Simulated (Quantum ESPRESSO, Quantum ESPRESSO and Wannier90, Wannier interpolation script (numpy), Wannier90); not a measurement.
## 1T WSeTe monolayer: spin Hall conductivity from Wannier functions

How well does 1T WSeTe monolayer turn a charge current into a spin current?

Method: PBE, plane waves, spinors with spin–orbit coupling; Wannier interpolation, in Quantum ESPRESSO and Wannier90.

**1. Set-up**

The cell holds 3 atoms: 1 W, 1 Se and 1 Te. Cell: a = 3.993 Å, b = 3.993 Å, c = 16.350 Å, α = 90.0°, β = 90.0°, γ = 120.0°. own sheet built from covalent radii, 13 A of vacuum; start for a relaxation. Vacuum lies along c.

 

**2. Coarse relaxation**

The built sheet is only a guess, so atoms and in-plane cell are relaxed first, cheaply: no spin–orbit coupling and a coarse mesh. The height of the cell is held.

relax.in

```
&control
  calculation = 'vc-relax', prefix = 'w', outdir = './tmp', pseudo_dir = './pseudo', forc_conv_thr = 2e-03, etot_conv_thr = 1e-5, nstep = 45
/
&system
  ibrav = 0, nat = 3, ntyp = 3
  ecutwfc = 77
  occupations = 'smearing', smearing = 'fd', degauss = 0.003675
/
&electrons
  conv_thr = 1e-09, mixing_beta = 0.4, electron_maxstep = 100
/
&ions
/
&cell
  cell_dofree = '2Dxy', press_conv_thr = 2.0
/
CELL_PARAMETERS angstrom
 3.9925200000 0.0000000000 0.0000000000
 -1.9962600000 3.4576240000 0.0000000000
 0.0000000000 0.0000000000 16.3500000000
ATOMIC_SPECIES
 W 1.0 W.upf
 Se 1.0 Se.upf
 Te 1.0 Te.upf
ATOMIC_POSITIONS crystal
 W 0.0000000000 0.0000000000 0.5061241400
 Se 0.3333333300 0.6666666700 0.5993653100
 Te 0.6666666700 0.3333333300 0.3945105500
K_POINTS automatic
 5 5 1 0 0 0
```

Started as:

```bash
$ OMP_NUM_THREADS=1 mpirun -n 4 pw.x -nk 4 -in relax.in > relax.out
```

What it wrote:

```text
[excerpt: banner, timings and solver notes left out]
Program PWSCF v.7.5 starts
     bravais-lattice index     =            0
     lattice parameter (alat)  =       7.5448  a.u.
     unit-cell volume          =    1523.1379 (a.u.)^3
     number of atoms/cell      =            3
     number of atomic types    =            3
     number of electrons       =        46.00
     number of Kohn-Sham states=           28
[...]
Called by electrons:
     Called by c_bands:
     Called by *egterg:
     Called by h_psi:
                                        0.00s GPU  (    1496 calls)
     General routines
     Parallel routines
=------------------------------------------------------------------------------=
   JOB DONE.
=------------------------------------------------------------------------------=
=------------------------------------------------------------------------------=
   JOB DONE.
=------------------------------------------------------------------------------=
[key lines of the parts left out:]
!    total energy              =    -603.91247553 Ry
the Fermi energy is     3.1104 ev
convergence has been achieved in  14 iterations
```

Wall time 4.7 min (4 MPI ranks of Arm Neoverse V2, shared host); 19 min of CPU time.

Over 15 geometries the lattice constant goes from 3.993 to 3.405 Å and the thickness between the outer atoms from 3.35 to 3.58 Å; the total force ends at 0.017 eV/Å.

**3. Relaxation**

A finer mesh and a tighter force limit finish the relaxation; a new start also renews the basis for the changed cell.

relax.in

```
&control
  calculation = 'vc-relax', prefix = 'w', outdir = './tmp', pseudo_dir = './pseudo', forc_conv_thr = 4e-04, etot_conv_thr = 1e-5, nstep = 45
/
&system
  ibrav = 0, nat = 3, ntyp = 3
  ecutwfc = 77
  occupations = 'smearing', smearing = 'fd', degauss = 0.003675
/
&electrons
  conv_thr = 1e-09, mixing_beta = 0.4, electron_maxstep = 100
/
&ions
/
&cell
  cell_dofree = '2Dxy', press_conv_thr = 0.5
/
CELL_PARAMETERS angstrom
 3.4051757278 0.0000000000 0.0000000000
 -1.7025878639 2.9489686846 0.0000000000
 0.0000000000 0.0000000000 16.3500000000
ATOMIC_SPECIES
 W 1.0 W.upf
 Se 1.0 Se.upf
 Te 1.0 Te.upf
ATOMIC_POSITIONS crystal
 W -0.0000000000 -0.0000000000 0.5070534671
 Se 0.3333333333 0.6666666667 0.6059175991
 Te 0.6666666667 0.3333333333 0.3870289339
K_POINTS automatic
 8 8 1 0 0 0
```

What it wrote:

```text
[excerpt: banner, timings and solver notes left out]
[banner, memory and clock lines left out]
     bravais-lattice index     =            0
     lattice parameter (alat)  =       6.4348  a.u.
     unit-cell volume          =    1107.9599 (a.u.)^3
     number of atoms/cell      =            3
     number of atomic types    =            3
     number of electrons       =        46.00
     number of Kohn-Sham states=           28
[...]
total   stress  (Ry/bohr**3)                   (kbar)     P=       -0.76
  -0.00000228   0.00000000  -0.00000000           -0.34        0.00       -0.00
  -0.00000000  -0.00000228   0.00000000           -0.00       -0.34        0.00
   0.00000000   0.00000000  -0.00001097            0.00        0.00       -1.61
     XML data file, charge density, pseudopotentials, collected wavefunctions
                                        0.00s GPU  (    1131 calls)
                                        0.00s GPU  (    1131 calls)
[key lines of the parts left out:]
!    total energy              =    -603.90989211 Ry
the Fermi energy is     3.2789 ev
convergence has been achieved in  14 iterations
```

It took 2.2 min on 4 MPI ranks.

Over 8 geometries the lattice constant goes from 3.405 to 3.391 Å and the thickness between the outer atoms from 3.58 to 3.60 Å; the total force ends at 0.0088 eV/Å.

**4. The state with spin–orbit coupling**

A spin Hall current needs spin–orbit coupling here, so the states are spinors from the start. The run fixes the density and the energy scale for the windows of the Wannier step.

scf.in

```
&control
  calculation = 'scf', prefix = 'w', outdir = './tmp', pseudo_dir = './pseudo'
/
&system
  ibrav = 0, nat = 3, ntyp = 3
  ecutwfc = 73
  occupations = 'smearing', smearing = 'fd', degauss = 0.003675
  nbnd = 59
  noncolin = .true., lspinorb = .true.
/
&electrons
  conv_thr = 1e-09, mixing_beta = 0.4, mixing_mode = 'plain', electron_maxstep = 100
/
CELL_PARAMETERS angstrom
 3.39144924 0.00000000 0.00000000
 -1.69572462 2.93708120 0.00000000
 0.00000000 0.00000000 16.35000000
ATOMIC_SPECIES
 W 1.0 W.upf
 Se 1.0 Se.upf
 Te 1.0 Te.upf
ATOMIC_POSITIONS crystal
 W 0.00000000 0.00000000 0.50674962
 Se 0.33333333 0.66666667 0.60686719
 Te 0.66666667 0.33333333 0.38638319
K_POINTS automatic
 7 7 1 0 0 0
```

Started as:

```bash
$ OMP_NUM_THREADS=1 mpirun -n 4 pw.x -nk 4 -in scf.in > scf.out
```

What it wrote:

```text
[excerpt: banner, timings and solver notes left out]
[banner, memory and clock lines left out]
     bravais-lattice index     =            0
     lattice parameter (alat)  =       6.4089  a.u.
     unit-cell volume          =    1099.0454 (a.u.)^3
     number of atoms/cell      =            3
     number of atomic types    =            3
     number of electrons       =        46.00
     number of Kohn-Sham states=           59
     kinetic-energy cutoff     =      73.0000  Ry
     charge density cutoff     =     292.0000  Ry
     scf convergence threshold =      1.0E-09
     mixing beta               =       0.4000
     number of iterations used =            8  plain     mixing
     Exchange-correlation= PBE
                           (   1   4   3   4   0   0   0)
     Non magnetic calculation with spin-orbit
     celldm(1)=   6.408910  celldm(2)=   0.000000  celldm(3)=   0.000000
     celldm(4)=   0.000000  celldm(5)=   0.000000  celldm(6)=   0.000000
     crystal axes: (cart. coord. in units of alat)
               a(1) = (   1.000000   0.000000   0.000000 )
               a(2) = (  -0.500000   0.866025   0.000000 )
               a(3) = (   0.000000   0.000000   4.820948 )
     reciprocal axes: (cart. coord. in units 2 pi/alat)
               b(1) = (  1.000000  0.577350 -0.000000 )
               b(2) = (  0.000000  1.154701  0.000000 )
               b(3) = (  0.000000 -0.000000  0.207428 )
     PseudoPot. # 1 for W  read from file:
     ./pseudo/W.upf
     Pseudo is Norm-conserving + core correction, Zval = 14.0
     Generated using ONCVPSP code by D. R. Hamann
     PseudoPot. # 2 for Se read from file:
     ./pseudo/Se.upf
     Pseudo is Norm-conserving + core correction, Zval = 16.0
     Generated using ONCVPSP code by D. R. Hamann
     PseudoPot. # 3 for Te read from file:
     ./pseudo/Te.upf
     Pseudo is Norm-conserving + core correction, Zval = 16.0
     Generated using ONCVPSP code by D. R. Hamann
     atomic species   valence    mass     pseudopotential
     W                14.00     1.00000     W ( 1.00)
     Se               16.00     1.00000     Se( 1.00)
     Te               16.00     1.00000     Te( 1.00)
      6 Sym. Ops. (no inversion) found
   Cartesian axes
     site n.     atom                  positions (alat units)
         1        W      tau(   1) = (   0.0000000   0.0000000   2.4430135  )
[... cut ...]
   -44.5727 -44.5720 -44.5560 -44.5551 -42.5642 -42.5601 -34.9828 -34.9811
   -34.9448 -34.9419 -33.5321 -33.5245 -33.5037 -33.4992 -33.4801 -33.4759
   -32.8120 -32.8032 -32.7616 -32.7591 -10.8134 -10.7479  -9.3977  -9.3596
    -2.2631  -2.2163  -1.5069  -1.4712  -0.4786  -0.3425   0.1576   0.3543
     0.6313   0.7477   1.3619   1.6038   2.4787   2.6132   3.5150   3.8889
     4.2661   4.4637   5.6686   5.7146   6.1422   6.3004   7.6397   7.6618
     8.5119   8.5288   9.0728
          k = 0.1429 0.4124 0.0000 ( 11537 PWs)   bands (ev):
   -71.1436 -71.1436 -45.4823 -45.4822 -45.4529 -45.4528 -44.5947 -44.5938
   -44.5735 -44.5720 -44.5555 -44.5547 -42.5750 -42.5714 -34.9801 -34.9765
   -34.9458 -34.9436 -33.5273 -33.5202 -33.5081 -33.4980 -33.4802 -33.4727
   -32.8609 -32.8523 -32.7629 -32.7584 -10.2480 -10.1811  -8.5389  -8.4943
    -2.4762  -2.4516  -1.9521  -1.8733  -1.0860  -1.0367  -0.5757  -0.4904
     0.2019   0.2631   0.6537   0.7331   2.6268   2.7674   3.5980   3.7936
     4.8537   4.9536   5.3846   5.5111   6.6612   6.8189   8.1168   8.1647
     8.8653   8.8836   9.4293
          k = 0.1429 0.5774 0.0000 ( 11606 PWs)   bands (ev):
   -71.1425 -71.1425 -45.4825 -45.4823 -45.4531 -45.4530 -44.5945 -44.5939
   -44.5741 -44.5722 -44.5555 -44.5551 -42.5794 -42.5769 -34.9789 -34.9745
   -34.9456 -34.9451 -33.5248 -33.5189 -33.5098 -33.4974 -33.4806 -33.4712
   -32.8832 -32.8751 -32.7617 -32.7578  -9.9759  -9.9293  -7.9181  -7.8866
    -3.4527  -3.4430  -2.1748  -2.1202  -0.9886  -0.9524  -0.6040  -0.4837
    -0.0180   0.1150   0.4725   0.5053   2.5603   2.5936   4.3200   4.5021
     4.7115   4.9424   5.7393   5.8354   6.2464   6.3406   8.1351   8.1620
     8.3416   8.4132  10.1255
          k = 0.2857 0.4949 0.0000 ( 11551 PWs)   bands (ev):
   -71.1422 -71.1422 -45.4821 -45.4819 -45.4529 -45.4528 -44.5942 -44.5933
   -44.5745 -44.5718 -44.5553 -44.5548 -42.5812 -42.5775 -34.9792 -34.9729
   -34.9462 -34.9452 -33.5243 -33.5162 -33.5132 -33.4938 -33.4849 -33.4702
   -32.8793 -32.8664 -32.7747 -32.7682  -9.9180  -9.8475  -7.8407  -7.7911
    -2.7516  -2.7131  -2.0935  -2.0157  -1.4893  -1.4204  -0.8168  -0.7698
    -0.4284  -0.4124  -0.0365  -0.0066   3.1851   3.2394   3.5453   3.6752
     4.6309   4.7639   5.5509   5.7494   6.8027   6.8859   7.5049   7.5868
     9.4332   9.4897   9.8164
     the Fermi energy is     3.3666 ev
!    total energy              =    -604.06016210 Ry
     estimated scf accuracy    <          4.6E-10 Ry
     smearing contrib. (-TS)   =      -0.00037566 Ry
     internal energy E=F+TS    =    -604.05978644 Ry
     The total energy is F=E-TS. E is the sum of the following terms:
     one-electron contribution =   -1927.64685779 Ry
     hartree contribution      =     963.59290780 Ry
     xc contribution           =    -130.89239695 Ry
     ewald contribution        =     490.88656050 Ry
     convergence has been achieved in  11 iterations
     XML data file, charge density, pseudopotentials, collected wavefunctions
                                        0.00s GPU  (     123 calls)
                                        0.00s GPU  (     123 calls)
```

Run time: 57 s. Hardware: 4 MPI ranks; 3.8 min of CPU time.

Numbers from this step:

| Quantity | Value |
| --- | --- |
| Fermi energy | 3.367 eV |

The run, held to time reversal, converged; its Fermi energy lies at 3.37 eV on this program's zero.

**5. States along a path**

A path that lies mostly off the mesh serves as the test of the interpolation.

bands.in

```
&control
  calculation = 'bands', prefix = 'w', outdir = './tmp', pseudo_dir = './pseudo', verbosity = 'low'
/
&system
  ibrav = 0, nat = 3, ntyp = 3
  ecutwfc = 73
  occupations = 'smearing', smearing = 'fd', degauss = 0.003675
  nbnd = 59
  noncolin = .true., lspinorb = .true.
/
&electrons
  conv_thr = 1e-09, mixing_beta = 0.4, mixing_mode = 'plain', electron_maxstep = 100, diago_full_acc = .true.
/
CELL_PARAMETERS angstrom
 3.39144924 0.00000000 0.00000000
 -1.69572462 2.93708120 0.00000000
 0.00000000 0.00000000 16.35000000
ATOMIC_SPECIES
 W 1.0 W.upf
 Se 1.0 Se.upf
 Te 1.0 Te.upf
ATOMIC_POSITIONS crystal
 W 0.00000000 0.00000000 0.50674962
 Se 0.33333333 0.66666667 0.60686719
 Te 0.66666667 0.33333333 0.38638319
K_POINTS crystal_b
4
 0.00000000 0.00000000 0.00000000 10
 0.50000000 0.00000000 0.00000000 10
 0.33333333 0.33333333 0.00000000 10
 0.00000000 0.00000000 0.00000000 10
```

Started as:

```bash
$ OMP_NUM_THREADS=1 mpirun -n 4 pw.x -nk 4 -in bands.in > bands.out
```

What it wrote:

```text
[excerpt: banner, timings and solver notes left out]
[banner, memory and clock lines left out]
     bravais-lattice index     =            0
     lattice parameter (alat)  =       6.4089  a.u.
     unit-cell volume          =    1099.0454 (a.u.)^3
     number of atoms/cell      =            3
     number of atomic types    =            3
     number of electrons       =        46.00
     number of Kohn-Sham states=           59
     kinetic-energy cutoff     =      73.0000  Ry
     charge density cutoff     =     292.0000  Ry
     Exchange-correlation= PBE
[...]
-44.5715 -44.5715 -44.5557 -44.5557 -42.5479 -42.5479 -34.9865 -34.9865
   -34.9416 -34.9416 -33.5345 -33.5345 -33.4985 -33.4985 -33.4800 -33.4800
   -32.7774 -32.7774 -32.7254 -32.7254 -11.4674 -11.4674 -10.0706 -10.0706
    -3.2974  -3.2974  -0.1125  -0.1125   0.2084   0.2084   0.2728   0.2728
     2.1758   2.1758   2.7655   2.7655   2.8272   2.8272   3.9852   3.9852
     4.5550   4.5550   6.4519   6.4519   6.7598   6.7598   7.2601   7.2601
     7.3383   7.3383   7.9391
     XML data file, pseudopotentials, collected wavefunctions
                                        0.00s GPU  (     704 calls)
                                        0.00s GPU  (     704 calls)
```

Run time: 3.3 min. Hardware: 4 MPI ranks; 13 min of CPU time.

**6. Non-self-consistent run**

This interface needs every point of a uniform mesh, without symmetry, and many empty states for the outer window.

nscf.in

```
&control
  calculation = 'nscf', prefix = 'w', outdir = './tmp', pseudo_dir = './pseudo', verbosity = 'low'
/
&system
  ibrav = 0, nat = 3, ntyp = 3
  ecutwfc = 73
  occupations = 'smearing', smearing = 'fd', degauss = 0.003675
  nbnd = 122
  noncolin = .true., lspinorb = .true.
  nosym = .true., noinv = .true.
/
&electrons
  conv_thr = 1e-09, mixing_beta = 0.4, mixing_mode = 'plain', electron_maxstep = 100, diago_full_acc = .true.
/
CELL_PARAMETERS angstrom
 3.39144924 0.00000000 0.00000000
 -1.69572462 2.93708120 0.00000000
 0.00000000 0.00000000 16.35000000
ATOMIC_SPECIES
 W 1.0 W.upf
 Se 1.0 Se.upf
 Te 1.0 Te.upf
ATOMIC_POSITIONS crystal
 W 0.00000000 0.00000000 0.50674962
 Se 0.33333333 0.66666667 0.60686719
 Te 0.66666667 0.33333333 0.38638319
K_POINTS crystal
25
 0.0000000000 0.0000000000 0.0000000000 0.04000000
 0.0000000000 0.2000000000 0.0000000000 0.04000000
 0.0000000000 0.4000000000 0.0000000000 0.04000000
 ... (the rest of the uniform mesh)
```

Started as:

```bash
$ OMP_NUM_THREADS=1 mpirun -n 4 pw.x -nk 4 -in nscf.in > nscf.out
```

What it wrote:

```text
[excerpt: banner, timings and solver notes left out]
[banner, memory and clock lines left out]
     bravais-lattice index     =            0
     lattice parameter (alat)  =       6.4089  a.u.
     unit-cell volume          =    1099.0454 (a.u.)^3
     number of atoms/cell      =            3
     number of atomic types    =            3
     number of electrons       =        46.00
     number of Kohn-Sham states=          122
     kinetic-energy cutoff     =      73.0000  Ry
     charge density cutoff     =     292.0000  Ry
[...]
17.1832  17.1899  17.3713  17.4029  17.7129  17.7333  18.1238  18.1273
    19.1402  19.1448  19.5932  19.6258  19.8488  19.8764  20.3664  20.4084
    20.6719  20.7092  20.9003  20.9404  21.3175  21.3655  21.6641  21.6707
    22.6310  22.6866  22.8745  22.8889  23.0884  23.1257  23.4823  23.5541
    24.0882  24.1747
     the Fermi energy is     3.1214 ev
     (compare with:     3.3666 eV, computed in scf)
     XML data file, pseudopotentials, collected wavefunctions
                                        0.00s GPU  (     486 calls)
                                        0.00s GPU  (     486 calls)
```

Wall time 8.5 min (4 MPI ranks); 34 min of CPU time.

**7. Overlaps, projections and spin matrices**

Overlaps between neighbouring points give spreads and the position operator; the spin matrices serve the spin current.

pw2wan.in

```
&inputpp
  outdir = './tmp', prefix = 'w', seedname = 'w'
  write_mmn = .true., write_amn = .true., write_spn = .true., spn_formatted = .true.
/
```

Started as:

```bash
$ OMP_NUM_THREADS=1 mpirun -n 4 pw2wannier90.x -in pw2wan.in > pw2wannier90.out
```

What it wrote:

```text
[excerpt: banner, timings and solver notes left out]
[banner, memory and clock lines left out]
     Reading nscf_save data
     ./tmp/w.save/
     IMPORTANT: XC functional enforced from input :
     Exchange-correlation= PBE
                           (   1   4   3   4   0   0   0)
     Any further DFT definition will be discarded
     Please, verify this is what you really want
     Reading collected, re-writing distributed wavefunctions
      Spin CASE ( non-collinear )
  Wannier mode is: standalone
  -----------------
  *** Reading nnkp
  -----------------
[...]
0.000000    0.000000    2.443015  2  1  1    1.000000
[... cut ...]
  *** Compute  A projections
  Number of local k points =       25
  AMN calculated
  ---------------
  *** Compute  M
  ---------------
  Number of local k points =       25
  MMN calculated
  ------------------
  *** Compute  Spin
  ------------------
  Number of local k points =       25
  SPIN calculated
  *** Orbital terms are not computed
  *** SHC terms are not computed
  ----------------
  *** Write bands
  ----------------
  *** Plot info is not printed
  *** Parity info is not printed
  ------------
  *** Stop pp
  ------------
     Internal routines:
     Internal routines:
```

It took 43 s on 4 MPI ranks.

[end of part 1 of 2]

[Logs and program files are shortened in this print: banners, set-up blocks, solver, clock and traceback lines can be left out without a mark of their own.]

[Logs are printed without paths, hosts, clocks, repeated set-up lines and the standing remarks that a program may print on its own settings, such as how far it seeks lower states.]

[Hosts, paths, dates, database ids (printed as entryN), source tags and the programs' standing remarks are cut or masked in the printed files.]

[Where a cell is said to come from a database of computed structures, the database is the Materials Project.]

[Lattice constants of own cells that a recipe calls measured were typed without a cited source.]
